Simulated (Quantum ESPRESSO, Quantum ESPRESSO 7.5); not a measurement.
# 1T-SnS2 on 1T-HfS2, AA stacking: a series in the field along the normal

Wanted: a table for 1T-SnS2 on 1T-HfS2, AA stacking against the field along the normal, and what can be fitted to it.

Main program and level: Quantum ESPRESSO 7.5; plane-wave DFT, PBE, GBRV ultrasoft pseudopotentials (geometry by pw.x at PBE-D3(BJ), GBRV ultrasoft).

## Step 1: The starting structure

The cell holds 6 atoms: 4 S, 1 Hf and 1 Sn. Cell: a = 3.670 Å, b = 3.670 Å, c = 25.227 Å, α = 90.0°, β = 90.0°, γ = 120.0°. Vacuum lies along c.

Set-up: Cell and atoms are relaxed without a field with a D3(BJ) correction and then held. Sawtooth field with dipole correction, 17 Å of vacuum in the starting cell, Fermi-Dirac smearing of 0.002 Ry; bands along a path at each field.

Members -0.05, 0.1, -0.1, 0.2, -0.2, 0.3 and -0.3 took the same steps and show in the table alone.

## Step 2: Variable-cell relaxation of the reference

What the set-up leaves free in this member is relaxed.

File ref.relax.in:

```
&control
  prefix = 'ref.relax'
  outdir = './out'
  pseudo_dir = './pseudo'
  nstep = 80
  forc_conv_thr = 0.0004
  calculation = 'vc-relax'
  etot_conv_thr = 1e-06
/
&system
  ibrav = 0
  nat = 6
  ntyp = 3
  ecutwfc = 50
  ecutrho = 250
  vdw_corr = 'grimme-d3'
  dftd3_version = 4
  occupations = 'smearing'
  smearing = 'fd'
  degauss = 0.004
/
&electrons
  conv_thr = 1e-09
  mixing_beta = 0.4
  electron_maxstep = 120
  mixing_mode = 'plain'
/
&ions
/
&cell
  cell_dofree = '2Dxy'
  press_conv_thr = 0.3
/
ATOMIC_SPECIES
  S   32.0600  s_pbe_v1.4.uspp.F.UPF
  Hf  178.4900  hf_pbe_v1.uspp.F.UPF
  Sn  118.7100  sn_pbe_v1.4.uspp.F.UPF
CELL_PARAMETERS angstrom
  3.67000000000000 0.00000000000000 0.00000000000000
  -1.83500000000000 3.17831323188889 0.00000000000000
  0.00000000000000 0.00000000000000 25.22732603339469
ATOMIC_POSITIONS crystal
  S   0.666666666700 0.333333333300 0.336936224979
  Hf  0.000000000000 0.000000000000 0.400600506847
  S   0.333333333300 0.666666666700 0.464264788715
  S   0.666666666700 0.333333333300 0.591111367531
  Sn  0.000000000000 0.000000000000 0.627087571276
  S   0.333333333300 0.666666666700 0.663063775021
K_POINTS automatic
  12 12 1 0 0 0
```

Run with:

```bash
> OMP_NUM_THREADS=1 mpirun -n 4 pw.x -nk 4 -in ref.relax.in > ref.relax.out
```

What it wrote:

```text
Program PWSCF v.7.5 starts
[citation notice left out]

     Parallel version (MPI & OpenMP), running on       4 processor cores
     Number of MPI processes:                 4
     Threads/MPI process:                     1

     MPI processes distributed on     1 nodes
[...]
Current dimensions of program PWSCF are:
     Max number of different atomic species (ntypx) = 10
     Max number of k-points (npk) =  40000
     Max angular momentum in pseudopotentials (lmaxx) =  4
     Message from routine setup:
     using ibrav=0 with symmetry is DISCOURAGED, use correct ibrav instead

     K-points division:     npool     =       4
     Subspace diagonalization in iterative solution of the eigenvalue problem:
     a serial algorithm will be used

     G-vector sticks info
     --------------------
     sticks:   dense  smooth     PW     G-vecs:    dense   smooth      PW
     Sum         835     661    199               132665    94931   15279

     Using Slab Decomposition

     bravais-lattice index     =            0
     lattice parameter (alat)  =       6.9353  a.u.
     unit-cell volume          =    1985.7775 (a.u.)^3
     number of atoms/cell      =            6
     number of atomic types    =            3
     number of electrons       =        50.00
     number of Kohn-Sham states=           30
     kinetic-energy cutoff     =      50.0000  Ry
     charge density cutoff     =     250.0000  Ry
     scf convergence threshold =      1.0E-09
     mixing beta               =       0.4000
     number of iterations used =            8  plain     mixing
     energy convergence thresh.=      1.0E-06
     force convergence thresh. =      4.0E-04
     press convergence thresh. =      3.0E-01
     Exchange-correlation=  SLA  PW   PBX  PBC
                           (   1   4   3   4   0   0   0)
     nstep                     =           80

     celldm(1)=   6.935295  celldm(2)=   0.000000  celldm(3)=   0.000000
     celldm(4)=   0.000000  celldm(5)=   0.000000  celldm(6)=   0.000000

     crystal axes: (cart. coord. in units of alat)
               a(1) = (   1.000000   0.000000   0.000000 )
               a(2) = (  -0.500000   0.866025   0.000000 )
               a(3) = (   0.000000   0.000000   6.873931 )

     reciprocal axes: (cart. coord. in units 2 pi/alat)
               b(1) = (  1.000000  0.577350 -0.000000 )
               b(2) = (  0.000000  1.154701  0.000000 )
               b(3) = (  0.000000 -0.000000  0.145477 )

     PseudoPot. # 1 for S  read from file:
     ./pseudo/s_pbe_v1.4.uspp.F.UPF
     Pseudo is Ultrasoft + core correction, Zval =  6.0
     Generated by new atomic code, or converted to UPF format
     Using radial grid of  907 points,  6 beta functions with:
                l(1) =   0
                l(2) =   0
                l(3) =   1
                l(4) =   1
                l(5) =   2
                l(6) =   2
     Q(r) pseudized with  8 coefficients,  rinner =    1.300   1.300   1.300
                                                       1.300   1.300

     PseudoPot. # 2 for Hf read from file:
     ./pseudo/hf_pbe_v1.uspp.F.UPF
     Pseudo is Ultrasoft + core correction, Zval = 12.0
     Generated by new atomic code, or converted to UPF format
     Using radial grid of  921 points,  8 beta functions with:
                l(1) =   0
                l(2) =   0
                l(3) =   0
                l(4) =   1
                l(5) =   1
                l(6) =   2
                l(7) =   2
                l(8) =   3
     Q(r) pseudized with  6 coefficients,  rinner =    1.200   1.200   1.200
                                                       1.200   1.200   1.200
                                                       1.200

     PseudoPot. # 3 for Sn read from file:
     ./pseudo/sn_pbe_v1.4.uspp.F.UPF
     Pseudo is Ultrasoft + core correction, Zval = 14.0
     Generated by new atomic code, or converted to UPF format
     Using radial grid of  891 points,  6 beta functions with:
                l(1) =   0
                l(2) =   0
                l(3) =   1
                l(4) =   1
                l(5) =   2
                l(6) =   2
     Q(r) pseudized with  8 coefficients,  rinner =    1.350   1.350   1.350
                                                       1.350   1.350

     atomic species   valence    mass     pseudopotential
     S                 6.00    32.06000     S ( 1.00)
     Hf               12.00   178.49000     Hf( 1.00)
     Sn               14.00   118.71000     Sn( 1.00)

      6 Sym. Ops. (no inversion) found

   Cartesian axes

     site n.     atom                  positions (alat units)
         1        S      tau(   1) = (   0.5000000   0.2886751   2.3160763  )
         2        Hf     tau(   2) = (   0.0000000   0.0000000   2.7537002  )
         3        S      tau(   3) = (  -0.0000000   0.5773503   3.1913240  )
         4        S      tau(   4) = (   0.5000000   0.2886751   4.0632586  )
         5        Sn     tau(   5) = (   0.0000000   0.0000000   4.3105566  )
         6        S      tau(   6) = (  -0.0000000   0.5773503   4.5578545  )

     --------------------------------------------
     DFT-D3 Dispersion Correction (3-body terms):
     --------------------------------------------
       Reference C6 values for interpolation:

         atom   Coordination number   C6
         S          0.000           268.01
         S          0.995           261.99
         S          1.990           251.62
         Sn         0.000          1255.14
         Sn         0.951          1084.09
         Sn         1.950          1010.83
         Sn         2.926           818.29
         Sn         3.912           672.20
         Hf         0.000          2882.48
         Hf         1.925          1560.77
         Hf         3.884           841.95

       Values used:

         atom   Coordination number  R0_AB[au]  C6      C8
         S          3.037            3.128    251.62  12327.26
         Hf         8.738            4.011    841.95 170130.07
         S          3.083            3.128    251.62  12327.26
         S          4.354            3.128    251.62  12327.25
         Sn         7.283            3.957    672.20  84369.06
         S          4.319            3.128    251.62  12327.25

         Molecular C6 ( Ry / a.u.^6 ) =     13988.19

     number of k points=    19  Fermi-Dirac smearing, width (Ry)=  0.0040
                       cart. coord. in units 2pi/alat
        k(    1) = (   0.0000000   0.0000000   0.0000000), wk =   0.0138889
[...]
NEW-OLD atomic charge density approx. for the potential
     New effective cutoffs (rho, wfc):  249.18   49.93

     Check: negative core charge=   -0.000006

     negative rho (up, down):  1.167E-01 0.000E+00

     total cpu time spent up to now is      358.1 secs

     per-process dynamical memory:   160.9 Mb

     Self-consistent Calculation

     iteration #  1     ecut=    50.00 Ry     beta= 0.40
     Davidson diagonalization with overlap
     c_bands:  1 eigenvalues not converged
     ethr =  1.00E-06,  avg # of iterations = 14.2

     negative rho (up, down):  1.166E-01 0.000E+00

     total cpu time spent up to now is      367.2 secs

     total energy              =    -415.07571582 Ry
     estimated scf accuracy    <       0.00609317 Ry

[...]
iteration # 12     ecut=    50.00 Ry     beta= 0.40
[...]
negative rho (up, down):  1.167E-01 0.000E+00

[...]
End of self-consistent calculation

[...]
the Fermi energy is     0.0342 ev

!    total energy              =    -415.07695869 Ry
     estimated scf accuracy    <          6.0E-10 Ry
     smearing contrib. (-TS)   =      -0.00000010 Ry
     internal energy E=F+TS    =    -415.07695860 Ry

     The total energy is F=E-TS. E is the sum of the following terms:
     one-electron contribution =   -2078.81967533 Ry
     hartree contribution      =    1048.37968326 Ry
     xc contribution           =    -152.60639843 Ry
     ewald contribution        =     768.08330431 Ry
     DFT-D3 Dispersion         =      -0.11387240 Ry

     convergence has been achieved in  12 iterations

     negative rho (up, down):  1.167E-01 0.000E+00

     Forces acting on atoms (cartesian axes, Ry/au):

     atom    1 type  1   force =     0.00000000    0.00000000    0.04967454
     atom    2 type  2   force =    -0.00000000    0.00000000    0.00073174
     atom    3 type  1   force =    -0.00000000    0.00000000   -0.04873444
     atom    4 type  1   force =    -0.00000000    0.00000000   -0.10400014
     atom    5 type  3   force =    -0.00000000    0.00000000   -0.00032013
     atom    6 type  1   force =     0.00000000   -0.00000000    0.10264843

     Total force =     0.161852     Total SCF correction =     0.000064

     Computing stress (Cartesian axis) and pressure

     negative rho (up, down):  1.167E-01 0.000E+00
          total   stress  (Ry/bohr**3)                   (kbar)     P=        0.10
  -0.00003321  -0.00000000   0.00000000           -4.89       -0.00        0.00
  -0.00000000  -0.00003321   0.00000000           -0.00       -4.89        0.00
  -0.00000000   0.00000000   0.00006849           -0.00        0.00       10.08

     Energy error            =      9.3E-02 Ry
     Gradient error          =      1.0E-01 Ry/Bohr
     Cell gradient error     =      4.9E+00 kbar

     number of scf cycles    =   3
     number of bfgs steps    =   2

     enthalpy           old  =    -414.9844316131 Ry
     enthalpy           new  =    -415.0769586947 Ry

     CASE: enthalpy          _new < enthalpy          _old

     new trust radius        =       0.4049636057 bohr
     new conv_thr            =       0.0000000010 Ry

     new unit-cell volume =   2100.20342 a.u.^3 (   311.21804 Ang^3 )
     density =      2.26998 g/cm^3

CELL_PARAMETERS (angstrom)
   3.774256866   0.000000000   0.000000000
  -1.887128433   3.268602327   0.000000000
   0.000000000   0.000000000  25.227326033

ATOMIC_POSITIONS (crystal)
S                0.6666666667        0.3333333333        0.3441917473
Hf               0.0000000000        0.0000000000        0.4007114918
S                0.3333333333        0.6666666667        0.4572150669
S                0.6666666667        0.3333333333        0.5712947138
Sn               0.0000000000        0.0000000000        0.6269225976
S                0.3333333333        0.6666666667        0.6827286171

[...]
NEW-OLD atomic charge density approx. for the potential
     New effective cutoffs (rho, wfc):  249.11   49.92

     Check: negative core charge=   -0.000006

     negative rho (up, down):  1.167E-01 0.000E+00

     total cpu time spent up to now is      407.8 secs

     per-process dynamical memory:   160.9 Mb

[...]
!    total energy              =    -415.13320650 Ry
[...]
Total force =     0.033396     Total SCF correction =     0.000085
[...]
number of bfgs steps    =   3
[...]
new trust radius        =       0.0789579949 bohr
[...]
!    total energy              =    -415.13819068 Ry
[...]
Total force =     0.010138     Total SCF correction =     0.000067
[...]
number of bfgs steps    =   4
[...]
new trust radius        =       0.0830491303 bohr
[...]
!    total energy              =    -415.15010099 Ry
[...]
Total force =     0.004366     Total SCF correction =     0.000017
[...]
number of bfgs steps    =  19
[...]
new trust radius        =       0.0313563216 bohr
[...]
Self-consistent Calculation

     iteration #  1     ecut=    50.00 Ry     beta= 0.40
     Davidson diagonalization with overlap
     ethr =  1.00E-06,  avg # of iterations = 10.6

     negative rho (up, down):  1.175E-01 0.000E+00

     total cpu time spent up to now is     1199.3 secs

     total energy              =    -415.14516656 Ry
     estimated scf accuracy    <       0.01016363 Ry

[...]
iteration # 13     ecut=    50.00 Ry     beta= 0.40
[...]
negative rho (up, down):  1.175E-01 0.000E+00

[...]
End of self-consistent calculation

          k = 0.0000 0.0000 0.0000 ( 11933 PWs)   bands (ev):

   -62.0842 -30.7505 -30.6392 -30.6392 -21.2769 -21.2769 -21.2297 -21.2038
   -21.2038 -13.9897 -13.0284 -12.2594 -11.6007  -5.5817  -4.2077  -2.8048
    -2.8048  -1.6975  -0.8952  -0.8952  -0.6858  -0.5224  -0.5224  -0.2005
    -0.2005   1.9182   1.9182   2.1383   2.7454   3.4940

          k =-0.0000 0.0972 0.0000 ( 11873 PWs)   bands (ev):

   -62.0838 -30.7480 -30.6523 -30.6421 -21.2806 -21.2720 -21.2263 -21.2070
   -21.2038 -13.9115 -12.9484 -12.2012 -11.6057  -5.5812  -4.1348  -2.9892
    -2.7630  -1.6215  -1.4456  -1.1215  -0.8801  -0.7017  -0.5235  -0.4800
    -0.3764   1.9421   2.1665   2.3911   2.9123   3.8994

          k =-0.0000 0.1944 0.0000 ( 11833 PWs)   bands (ev):

   -62.0826 -30.7411 -30.6879 -30.6501 -21.2924 -21.2597 -21.2195 -21.2125
   -21.2033 -13.6810 -12.7231 -12.0405 -11.6172  -5.6322  -3.9454  -3.3174
    -2.6605  -2.5316  -1.7406  -1.5754  -1.5447  -1.3060  -0.7835  -0.4435
    -0.4379   1.7899   2.5566   2.6830   3.2284   4.3609

          k =-0.0000 0.2916 0.0000 ( 11834 PWs)   bands (ev):

   -62.0811 -30.7378 -30.7299 -30.6611 -21.3109 -21.2463 -21.2283 -21.2002
   -21.1993 -13.3134 -12.4014 -11.8266 -11.6177  -5.8913  -3.8721  -3.6178
    -3.3210  -2.6088  -2.5625  -2.1783  -1.9791  -1.1726  -1.0932  -0.5929
    -0.5227   1.5287   2.1721   3.1918   3.5658   4.5053

          k =-0.0000 0.3888 0.0000 ( 11832 PWs)   bands (ev):

   -62.0795 -30.7841 -30.7217 -30.6720 -21.3309 -21.2387 -21.2375 -21.1893
   -21.1859 -12.8461 -12.0858 -11.6630 -11.5448  -6.4326  -4.2985  -4.1775
    -3.4068  -2.8831  -2.5427  -2.3856  -2.3327  -1.2437  -1.1718  -0.8957
    -0.6229   1.2840   1.6725   3.5925   3.8397   4.5006

          k =-0.0000 0.4860 0.0000 ( 11876 PWs)   bands (ev):

   -62.0783 -30.8186 -30.7148 -30.6799 -21.3462 -21.2441 -21.2367 -21.1787
   -21.1752 -12.3659 -11.9293 -11.5366 -11.4621  -6.9750  -4.7891  -4.6523
    -3.3309  -2.7681  -2.6182  -2.5250  -2.3613  -1.4262  -1.2695  -0.9718
    -0.6988   1.0819   1.3626   3.8765   4.0048   4.3705

[...]
-2.9893  -2.6925  -2.4806  -2.1362  -1.5321  -1.2051  -1.12
[key lines of the parts left out:]
total energy              =    -415.15013748 Ry
the Fermi energy is     0.3790 ev
```

It took 27 min on 4 MPI ranks of Arm Neoverse V2, shared host; peak memory 1.6 GiB; 1.8 h of CPU time.

The steps of the relaxation (22 of 25):

```csv
step,energy less that of the first step (eV),largest force (eV/Å),volume (Å³)
1,0.0000,6.6084,294.26
2,-1.9423,4.5089,303.02
3,-3.2012,2.6740,308.45
4,-3.9665,0.4861,311.22
6,-4.0996,0.2413,303.35
7,-4.1410,0.4872,297.34
8,-4.1658,0.4809,292.63
9,-4.1786,0.3277,290.37
10,-4.1890,0.1901,288.68
11,-4.1921,0.0758,288.33
12,-4.1925,0.0316,288.48
14,-4.1927,0.0395,288.57
15,-4.1929,0.0488,288.61
16,-4.1932,0.0582,288.63
17,-4.1937,0.0677,288.65
18,-4.1944,0.0768,288.64
19,-4.1953,0.0832,288.59
20,-4.1964,0.0774,288.51
22,-4.1971,0.0284,288.26
23,-4.1972,0.0044,288.14
24,-4.1972,0.0013,288.13
25,-4.1899,0.0019,288.13
```

```csv
cell as run,before,after,change
a (Å),3.670,3.632,-1.0 %
b (Å),3.670,3.632,-1.0 %
```

The atoms that moved most (Å, along periodic axes as changes of fractional coordinates times the final cell, across vacuum about the mean position):

```csv
atom,dx,dy,dz,length
S6,0.000,0.000,0.656,0.656
S4,0.000,0.000,-0.516,0.516
S3,0.000,0.000,-0.230,0.230
S1,0.000,0.000,0.090,0.090
Hf2,0.000,0.000,-0.069,0.069
Sn5,0.000,0.000,0.069,0.069
```

Final coordinates:

```cif
data_structure
_symmetry_space_group_name_H-M 'P 1'
_symmetry_Int_Tables_number 1
_cell_length_a 3.6315
_cell_length_b 3.6315
_cell_length_c 25.2273
_cell_angle_alpha 90.000
_cell_angle_beta 90.000
_cell_angle_gamma 120.000
_cell_volume 288.13
loop_
_atom_site_label
_atom_site_type_symbol
_atom_site_fract_x
_atom_site_fract_y
_atom_site_fract_z
_atom_site_occupancy
S1 S 0.66667 0.33333 0.34051 1
Hf2 Hf 0.00000 0.00000 0.39786 1
S3 S 0.33333 0.66667 0.45513 1
S4 S 0.66667 0.33333 0.57066 1
Sn5 Sn 0.00000 0.00000 0.62981 1
S6 S 0.33333 0.66667 0.68908 1
```

 The last row is no step: it is a fresh SCF in the final cell with a new plane-wave basis, +7 meV from the row before.

This step gave:

| Property | Result |
| --- | --- |
| free energy | -5648.3983 eV |
| Fermi energy | 0.391 eV |

[end of part 1 of 4]

[Logs are printed without paths, hosts, clocks, repeated set-up lines and the standing remarks that a program may print on its own settings, such as how far it seeks lower states.]

[Hosts, paths, dates, database ids (printed as entryN), source tags and the programs' standing remarks are cut or masked in the printed files.]

[Maps of the electrostatic potential energy from the unnamed code leave out the sawtooth potential of an applied field or a dipole correction, so their vacuum need not be flat; planar profiles and work functions include it.]
